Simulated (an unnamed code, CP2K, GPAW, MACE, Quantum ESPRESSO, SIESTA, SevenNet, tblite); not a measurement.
**H-capped AlP nanocrystal (rod) (34 atoms) in CP2K**

How do the settings of CP2K change the result for H-capped AlP nanocrystal (rod) (34 atoms)? A plane-wave run serves as the yardstick.

Calculated with CP2K 2026.2; the method is named at each step.

## Step 1: The starting structure

The cell holds 34 atoms: 6 P, 6 Al and 22 H. Its edges and angles: a = 15.829 Å, b = 15.829 Å, c = 21.292 Å, α = 90.0°, β = 90.0°, γ = 90.0°. It derives from AlP (zinc-blende). Rod of size parameter 3.1 Å cut from zinc-blende AlP (a = 5.463 Å), atoms with fewer than two neighbours dropped, broken bonds capped with H, 10 Å of vacuum. Then every atom was moved at random, 0.03 Å r.m.s. a Cartesian component (hydrogen 0.6 of that). Regions: crystal, 12 atoms (6 P and 6 Al); hydrogen, 22 atoms (22 H). Vacuum lies along a, b and c.

The yardstick, on the same geometry:

```
method                                           : Kohn-Sham DFT, PBE, PAW, plane waves (unnamed code); cutoff 420 eV, Γ point, fermi-dirac smearing of 0.05 eV; PAW set soft_2
r.m.s. force component                           : 0.849 eV/Å
longest force                                    : 3.836 eV/Å
gap (highest filled to lowest empty level) : 3.074 eV
SCF cycles                                       : 8
time                                             : 6.5 s on 8 threads of Arm Neoverse V2, shared host
CPU time                                         : 43 s
```

## Step 2: GFN1-xTB, diagonalisation

Method: GFN1-xTB tight binding (the program's own implementation), diagonalisation.

The input, input.inp:

```
&GLOBAL
  PROJECT cell
  RUN_TYPE ENERGY_FORCE
  PRINT_LEVEL LOW
&END GLOBAL
&FORCE_EVAL
  METHOD QS
  &DFT
    &QS
      METHOD XTB
      &XTB
        GFN_TYPE 1
        DO_EWALD T
        CHECK_ATOMIC_CHARGES F
      &END XTB
    &END QS
    &SCF
      SCF_GUESS ATOMIC
      EPS_SCF 1.0E-06
      MAX_SCF 200
      ADDED_MOS 25
      &DIAGONALIZATION
        ALGORITHM STANDARD
      &END DIAGONALIZATION
      &SMEAR ON
        METHOD FERMI_DIRAC
        ELECTRONIC_TEMPERATURE [K] 580
      &END SMEAR
      &MIXING
        METHOD BROYDEN_MIXING
        ALPHA 0.15
        NBROYDEN 8
      &END MIXING
      &PRINT
        &RESTART OFF
        &END RESTART
      &END PRINT
    &END SCF
    &PRINT
      &MULLIKEN ON
      &END MULLIKEN
    &END PRINT
  &END DFT
  &SUBSYS
    &CELL
      A 15.82930 0.00000 0.00000
      B 0.00000 15.82930 0.00000
      C 0.00000 0.00000 21.29230
    &END CELL
    &TOPOLOGY
      COORD_FILE_NAME structure.xyz
      COORD_FILE_FORMAT XYZ
    &END TOPOLOGY
  &END SUBSYS
  &PRINT
    &FORCES ON
    &END FORCES
  &END PRINT
&END FORCE_EVAL
```

The input, structure.xyz:

```xyz
34

P 5.82297 8.55574 8.60550
P 5.83721 8.54909 14.06655
P 8.51015 5.83705 8.65426
P 8.50524 5.83658 13.98798
P 8.49099 8.53231 5.78938
Al 7.17051 9.89300 7.26557
Al 9.93922 7.16656 7.24109
Al 7.19315 7.22703 9.95436
P 8.54576 8.53168 11.26895
Al 7.20835 9.86672 12.57097
Al 9.93890 7.21784 12.68063
Al 7.22497 7.14424 15.40349
H 4.96660 9.36446 9.39842
H 5.02232 7.71409 7.76019
H 4.94666 7.75018 13.19952
H 5.06886 9.32726 14.81965
H 7.75952 5.01377 7.75615
H 9.34103 4.95790 9.35605
H 9.40672 5.00649 14.84669
H 7.71346 4.99035 13.18419
H 7.73309 7.77852 5.04223
H 9.35654 9.36636 4.99517
H 8.11679 10.84766 8.09831
H 6.23579 10.82708 6.30359
H 10.82487 8.11473 8.13430
H 10.78482 6.27774 6.32701
H 6.24260 6.27695 10.87632
H 9.32124 9.39295 10.45324
H 8.11236 10.85510 13.56618
H 6.29800 10.85653 11.73121
H 10.88613 6.27078 11.74909
H 10.81743 8.05854 13.59045
H 6.30354 6.29056 16.28073
H 8.11426 8.09210 16.26157
```

Started as:

```bash
$ OMP_NUM_THREADS=1 cp2k.psmp -i input.inp > output.txt
```

Numbers of over 12 decimals in the logs are rounded to 6 here.

The program printed:

```text
CP2K| version string:                                       CP2K version 2026.2
 CP2K| Input file name                                                 input.inp
 GLOBAL| Basis set file name                                           BASIS_SET
 GLOBAL| Potential file name                                           POTENTIAL
 GLOBAL| Run type                                                   ENERGY_FORCE
 GLOBAL| Total number of message passing processes                             1
 GLOBAL| Number of threads for this process                                    1
                  #####   #####        #          ####### ######
                 #     # #     #      #              #    #     #
                 #     # #           #    ##   ##    #    #     #
                 #     #  #####     #      ## ##     #    ######
                 #   # #       #   #        ###      #    #     #
                 #    #  #     #  #        ## ##     #    #     #
                  #### #  #####  #        ##   ##    #    ######
                                   GFN1-xTB
                                 Version 1.1
                            J. Hutter and A. Hehn
 EWALD| Summation is done by:                                               SPME
 EWALD| Alpha parameter [       ANGSTROM^-1]                              0.3500
 EWALD| Real Space Cutoff [          ANGSTROM]                            9.6398
 EWALD| G-space max. Miller index                         45        45        75
 EWALD| Spline interpolation order                                             6
 TOTAL NUMBERS AND MAXIMUM NUMBERS
  Total number of            - Atomic kinds:                                   3
                             - Atoms:                                         34
                             - Shell sets:                                    80
                             - Shells:                                        80
                             - Primitive Cartesian functions:                568
                             - Cartesian basis functions:                    164
                             - Spherical basis functions:                    152
  Maximum angular momentum of the orbital basis functions:                     2
 SCF PARAMETERS         Density guess:                                    ATOMIC
                        max_scf:                                             200
                        eps_scf:                                        1.00E-06
                        added MOs                                        25    0
                        Mixing method:                            BROYDEN_MIXING
                                                charge density mixing in g-space
                        Smear method:                                FERMI_DIRAC
                        Electronic temperature [K]:                        580.0
                        Electronic temperature [a.u.]:                  1.84E-03
                        Accuracy threshold:                             1.00E-10
 Extrapolation method: initial_guess
 Number of electrons:                                                         70
 Number of occupied orbitals:                                                 35
 Number of molecular orbitals:                                                60
 Number of orbital functions:                                                152
 Number of independent orbital functions:                                    152
 SCF WAVEFUNCTION OPTIMIZATION
  Step     Update method      Convergence         Total energy    Change
     1 NoMix/Diag. 0.15E+00    0.38406838       -35.4412363681 -3.54E+01
     2 Mixing/Diag.0.15E+00    0.58675912       -35.0390354941  4.02E-01
     3 Broy./Diag. 0.15E+00    0.63798085       -35.3329665180 -2.94E-01
     4 Broy./Diag. 0.15E+00    0.19834542       -34.9927798463  3.40E-01
     5 Broy./Diag. 0.15E+00    0.28374065       -35.3107017627 -3.18E-01
     6 Broy./Diag. 0.15E+00    0.04329663       -35.4192451332 -1.09E-01
     7 Broy./Diag. 0.15E+00    0.16731903       -35.4548808848 -3.56E-02
     8 Broy./Diag. 0.15E+00    0.03052934       -35.5090532173 -5.42E-02
[...]
76 Broy./Diag. 0.15E+00    0.00000102       -35.5749650426  4.67E-07
    77 Broy./Diag. 0.15E+00    0.00000216       -35.5749652394 -1.97E-07
    78 Broy./Diag. 0.15E+00    0.00000062       -35.5749656013 -3.62E-07
  *** SCF run converged in    78 steps ***
  Core Hamiltonian energy:                                    -35.794950
  Repulsive potential energy:                                   0.198638
  Electronic energy:                                            0.046489
  DFTB3 3rd order energy:                                       0.0037222
  Dispersion energy:                                           -0.028865
  Correction for halogen bonding:                               0.000000
  Electronic entropic energy:                                  -0.000000
  Fermi energy:                                                -0.275569
  Total energy:                                               -35.574966
  Total energy (extrapolated to T->0):                        -35.574966
 MULLIKEN POPULATION ANALYSIS
  # Atom   Element   Kind        Atomic population                    Net charge
       1     P          1                 5.048627                     -0.048627
       2     P          1                 5.064951                     -0.064951
       3     P          1                 5.058675                     -0.058675
       4     P          1                 5.045017                     -0.045017
       5     P          1                 5.086460                     -0.086460
       9     P          1                 5.103183                     -0.103183
[...]
32     H          3                 1.145461                     -0.145461
      33     H          3                 1.177916                     -0.177916
      34     H          3                 1.160666                     -0.160666
 # Total charge                          70.000000                      0.000000
 ENERGY| Total FORCE_EVAL ( QS ) energy [hartree]            -35.574966
 FORCES| Atomic forces [hartree/bohr]
 FORCES|   Atom     x               y               z               |f|
 FORCES|      1  1.38700176E-02 -6.68729735E-03 -6.37558844E-03   1.66656971E-02
 FORCES|      2  3.80694226E-02 -2.89090179E-02 -3.76219981E-02   6.08311350E-02
 FORCES|      3  3.49312469E-03  1.68053668E-02 -2.26149642E-02   2.83911761E-02
 FORCES|      4  1.71287056E-02  1.25410164E-02  4.06046665E-03   2.16138159E-02
 FORCES|      5  3.47165364E-02  2.49870225E-02  6.42974515E-02   7.72253292E-02
 FORCES|      6 -3.46206826E-03  2.04158166E-02 -1.96199427E-02   2.85260168E-02
[...]
FORCES|     32  2.58714440E-03  6.25408898E-03  7.98263482E-03   1.04656296E-02
 FORCES|     33 -4.96673341E-03 -6.50191790E-03  4.89857246E-03   9.53621462E-03
 FORCES|     34  2.64392694E-03  4.59335096E-04 -2.16657097E-03   3.44896625E-03
 FORCES| Sum     3.09648140E-16 -1.81679758E-15  6.70904304E-16
 FORCES| Total atomic force                                       1.96131283E-15
```

Banners, paths, timers and routine set-up lines are dropped from the logs unmarked, and long logs keep their key lines alone; longer cuts are marked.

Against the reference:

```
r.m.s. force component                  : 0.7409 eV/Å
r.m.s. difference of force components   : 364.8 meV/Å
longest difference of force vectors     : 1088 meV/Å
force difference over r.m.s. force      : 42.97 %
slope of forces against the reference's : 0.7884
correlation of force components         : 0.9035
```

Length of the force difference by element (eV/Å):

```tsv
element	atoms	mean	most
Al	6	0.66	0.97
H	22	0.51	1.1
P	6	0.77	1.0
```

The surroundings of H27, whose charge lies farthest from its element's mean, nearest first, numbered as they follow in the input and with coordinates relative to it.

```tsv
atom	x	y	z	distance (Å)	bonds	Mulliken charge (e)	Fx	Fy	Fz (eV/Å)
H27	0.00	0.00	0.00	0.00	1	-0.20	0.08	0.12	-0.10
Al8	0.95	0.95	-0.92	1.63	4	0.22	-0.55	-0.37	0.91
H20	1.47	-1.29	2.31	3.02	1	0.07	0.52	-0.42	0.53
H15	-1.30	1.47	2.32	3.04	1	0.05	0.20	0.93	1.05
P3	2.27	-0.44	-2.22	3.21	4	-0.06	0.18	0.86	-1.16
P1	-0.42	2.28	-2.27	3.24	4	-0.05	0.71	-0.34	-0.33
P9	2.30	2.25	0.39	3.25	4	-0.10	0.06	-0.55	0.34
H14	-1.22	1.44	-3.12	3.64	1	0.07	-0.20	0.75	0.73
H13	-1.28	3.09	-1.48	3.65	1	0.09	-0.14	-0.65	-0.63
H17	1.52	-1.26	-3.12	3.69	1	0.06	0.55	-0.14	0.70
H18	3.10	-1.32	-1.52	3.69	1	0.09	-0.44	-0.26	-0.30
```

Forces lie 43 % from the reference's; the SCF took 78 steps.

## Step 3: PBE, DZVP-UZH, 157/50 Ry, diagonalisation

Method: Kohn-Sham DFT, PBE, GTH-PBE pseudopotentials, Gaussian and plane waves, DZVP-MOLOPT (UZH set), diagonalisation.

The input, input.inp:

```
&GLOBAL
  PROJECT cell
  RUN_TYPE ENERGY_FORCE
  PRINT_LEVEL LOW
&END GLOBAL
&FORCE_EVAL
  METHOD QS
  &DFT
    BASIS_SET_FILE_NAME BASIS_MOLOPT_UZH
    POTENTIAL_FILE_NAME POTENTIAL_UZH
    &MGRID
      CUTOFF 157
      REL_CUTOFF 50
    &END MGRID
    &QS
      EPS_DEFAULT 1.0E-12
    &END QS
    &SCF
      SCF_GUESS ATOMIC
      EPS_SCF 1.0E-06
      MAX_SCF 200
      ADDED_MOS 20
      &DIAGONALIZATION
        ALGORITHM STANDARD
      &END DIAGONALIZATION
      &SMEAR ON
        METHOD FERMI_DIRAC
        ELECTRONIC_TEMPERATURE [K] 580
      &END SMEAR
      &MIXING
        METHOD BROYDEN_MIXING
        ALPHA 0.15
        NBROYDEN 8
      &END MIXING
      &PRINT
        &RESTART OFF
        &END RESTART
      &END PRINT
    &END SCF
    &XC
      &XC_FUNCTIONAL PBE
      &END XC_FUNCTIONAL
    &END XC
    &PRINT
      &MULLIKEN ON
      &END MULLIKEN
      &LOWDIN ON
      &END LOWDIN
      &MO ON
        EIGENVALUES T
        OCCUPATION_NUMBERS T
        MO_INDEX_RANGE 24 47
        &EACH
          QS_SCF 0
        &END EACH
        ADD_LAST NUMERIC
      &END MO
    &END PRINT
  &END DFT
  &SUBSYS
    &CELL
      A 15.82930 0.00000 0.00000
      B 0.00000 15.82930 0.00000
      C 0.00000 0.00000 21.29230
    &END CELL
    &COORD
      P 5.82297 8.55574 8.60550
      P 5.83721 8.54909 14.06655
      P 8.51015 5.83705 8.65426
      P 8.50524 5.83658 13.98798
      P 8.49099 8.53231 5.78938
      Al 7.17051 9.89300 7.26557
      Al 9.93922 7.16656 7.24109
      Al 7.19315 7.22703 9.95436
      P 8.54576 8.53168 11.26895
      Al 7.20835 9.86672 12.57097
      Al 9.93890 7.21784 12.68063
      Al 7.22497 7.14424 15.40349
      H 4.96660 9.36446 9.39842
      H 5.02232 7.71409 7.76019
      H 4.94666 7.75018 13.19952
      H 5.06886 9.32726 14.81965
      H 7.75952 5.01377 7.75615
      H 9.34103 4.95790 9.35605
      H 9.40672 5.00649 14.84669
      H 7.71346 4.99035 13.18419
[... 10 atom lines left out ...]
      H 10.88613 6.27078 11.74909
      H 10.81743 8.05854 13.59045
      H 6.30354 6.29056 16.28073
      H 8.11426 8.09210 16.26157
    &END COORD
    &KIND P
      BASIS_SET DZVP-MOLOPT-PBE-GTH-q5
      POTENTIAL GTH-PBE-q5
    &END KIND
    &KIND Al
      BASIS_SET DZVP-MOLOPT-PBE-GTH-q3
      POTENTIAL GTH-PBE-q3
    &END KIND
    &KIND H
      BASIS_SET DZVP-MOLOPT-PBE-GTH-q1
      POTENTIAL GTH-PBE-q1
    &END KIND
  &END SUBSYS
  &PRINT
    &FORCES ON
    &END FORCES
  &END PRINT
&END FORCE_EVAL
```

The program printed:

```text
CP2K| version string:                                       CP2K version 2026.2
 CP2K| Input file name                                                 input.inp
 GLOBAL| Basis set file name                                    BASIS_MOLOPT_UZH
 GLOBAL| Potential file name                                       POTENTIAL_UZH
 GLOBAL| Run type                                                   ENERGY_FORCE
 GLOBAL| Total number of message passing processes                             1
 GLOBAL| Number of threads for this process                                    1
 TOTAL NUMBERS AND MAXIMUM NUMBERS
  Total number of            - Atomic kinds:                                   3
                             - Atoms:                                         34
[... lines left out ...]
                        Smear method:                                FERMI_DIRAC
[... lines left out ...]
 Number of electrons:                                                         70
[... lines left out ...]
  Step     Update method    Convergence         Total energy    Change
[... lines left out ...]
  *** SCF run converged in    37 steps ***
[... lines left out ...]
  Fermi energy:                                                -0.143653
  Total energy:                                               -64.742502
  Total energy (extrapolated to T->0):                        -64.742502
[... lines left out ...]
 MO|     47              -0.005509              -0.149919               0.000000
 MO| Sum:                                                              70.000000
 MO| E(Fermi):           -0.143653 a.u.         -3.908989 eV
 !-----------------------------------------------------------------------------!
                     Mulliken Population Analysis
 #  Atom  Element  Kind  Atomic population                           Net charge
       1     P        1          5.096438                             -0.096438
       2     P        1          5.128070                             -0.128070
       3     P        1          5.105041                             -0.105041
[...]
# Total charge                             70.000000                  0.000000
 !-----------------------------------------------------------------------------!
 LOWDIN POPULATION ANALYSIS
 #  Atom  Element  Kind  Atomic population                           Net charge
[...]
33     H        3          1.321069                             -0.321069
      34     H        3          1.296468                             -0.296468
 # Total charge                             70.000000                 -0.000000
 ENERGY| Total FORCE_EVAL ( QS ) energy [hartree]            -64.742502
 FORCES| Atomic forces [hartree/bohr]
 FORCES|   Atom     x               y               z               |f|
 FORCES|      1 -1.53322388E-03 -9.24431802E-03 -8.02297301E-03   1.23359753E-02
 FORCES|      2  2.71215757E-02 -4.00784341E-02 -5.06425270E-02   7.00466008E-02
 FORCES|      3  7.96931274E-04  4.48105024E-03 -2.64146918E-02   2.68039335E-02
[...]
FORCES|     33 -2.55812684E-02 -2.63927674E-02 -1.93750775E-03   3.68067032E-02
 FORCES|     34  8.52692764E-03  1.89476761E-02 -1.30640412E-02   2.45436774E-02
 FORCES| Sum    -5.27034662E-02 -4.01069263E-03  2.09501559E-02
 FORCES| Total atomic force                                       5.68563984E-02
```

Numbers from this run, and their distance from the reference:

```yaml
r_m_s_force_component: 0.9158 eV/Å
r_m_s_difference_of_force_components: 379.9 meV/Å
longest_difference_of_force_vectors: 1169 meV/Å
force_difference_over_r_m_s_force: 44.75 %
slope_of_forces_against_the_reference_s: 0.9817
correlation_of_force_components: 0.9102
spacing_of_highest_filled_and_lowest_empty_level: 3.242 eV
gap_difference: 0.1677 eV
```

This is a coarse setting, run to see what it loses.

Against the first run (43 %), the force difference from the reference is 45 % (37 SCF steps against 78).

The difference per atom is largest on H (0.78 eV/Å on average, against 0.10 on Al). The forces add up to 2.9 eV/Å instead of zero, usually a sign of too coarse a grid.

[end of part 1 of 2]

[Also dropped from logs without a mark: logging warnings of Python, and SIESTA's first energy breakdown and zero terms.]

[Logs are printed without paths, hosts, clocks, repeated set-up lines and the standing remarks that a program may print on its own settings, such as how far it seeks lower states.]

[Hosts, paths, dates, database ids (printed as entryN), source tags and the programs' standing remarks are cut or masked in the printed files.]

[This study's Quantum ESPRESSO runs used version 7.5.]
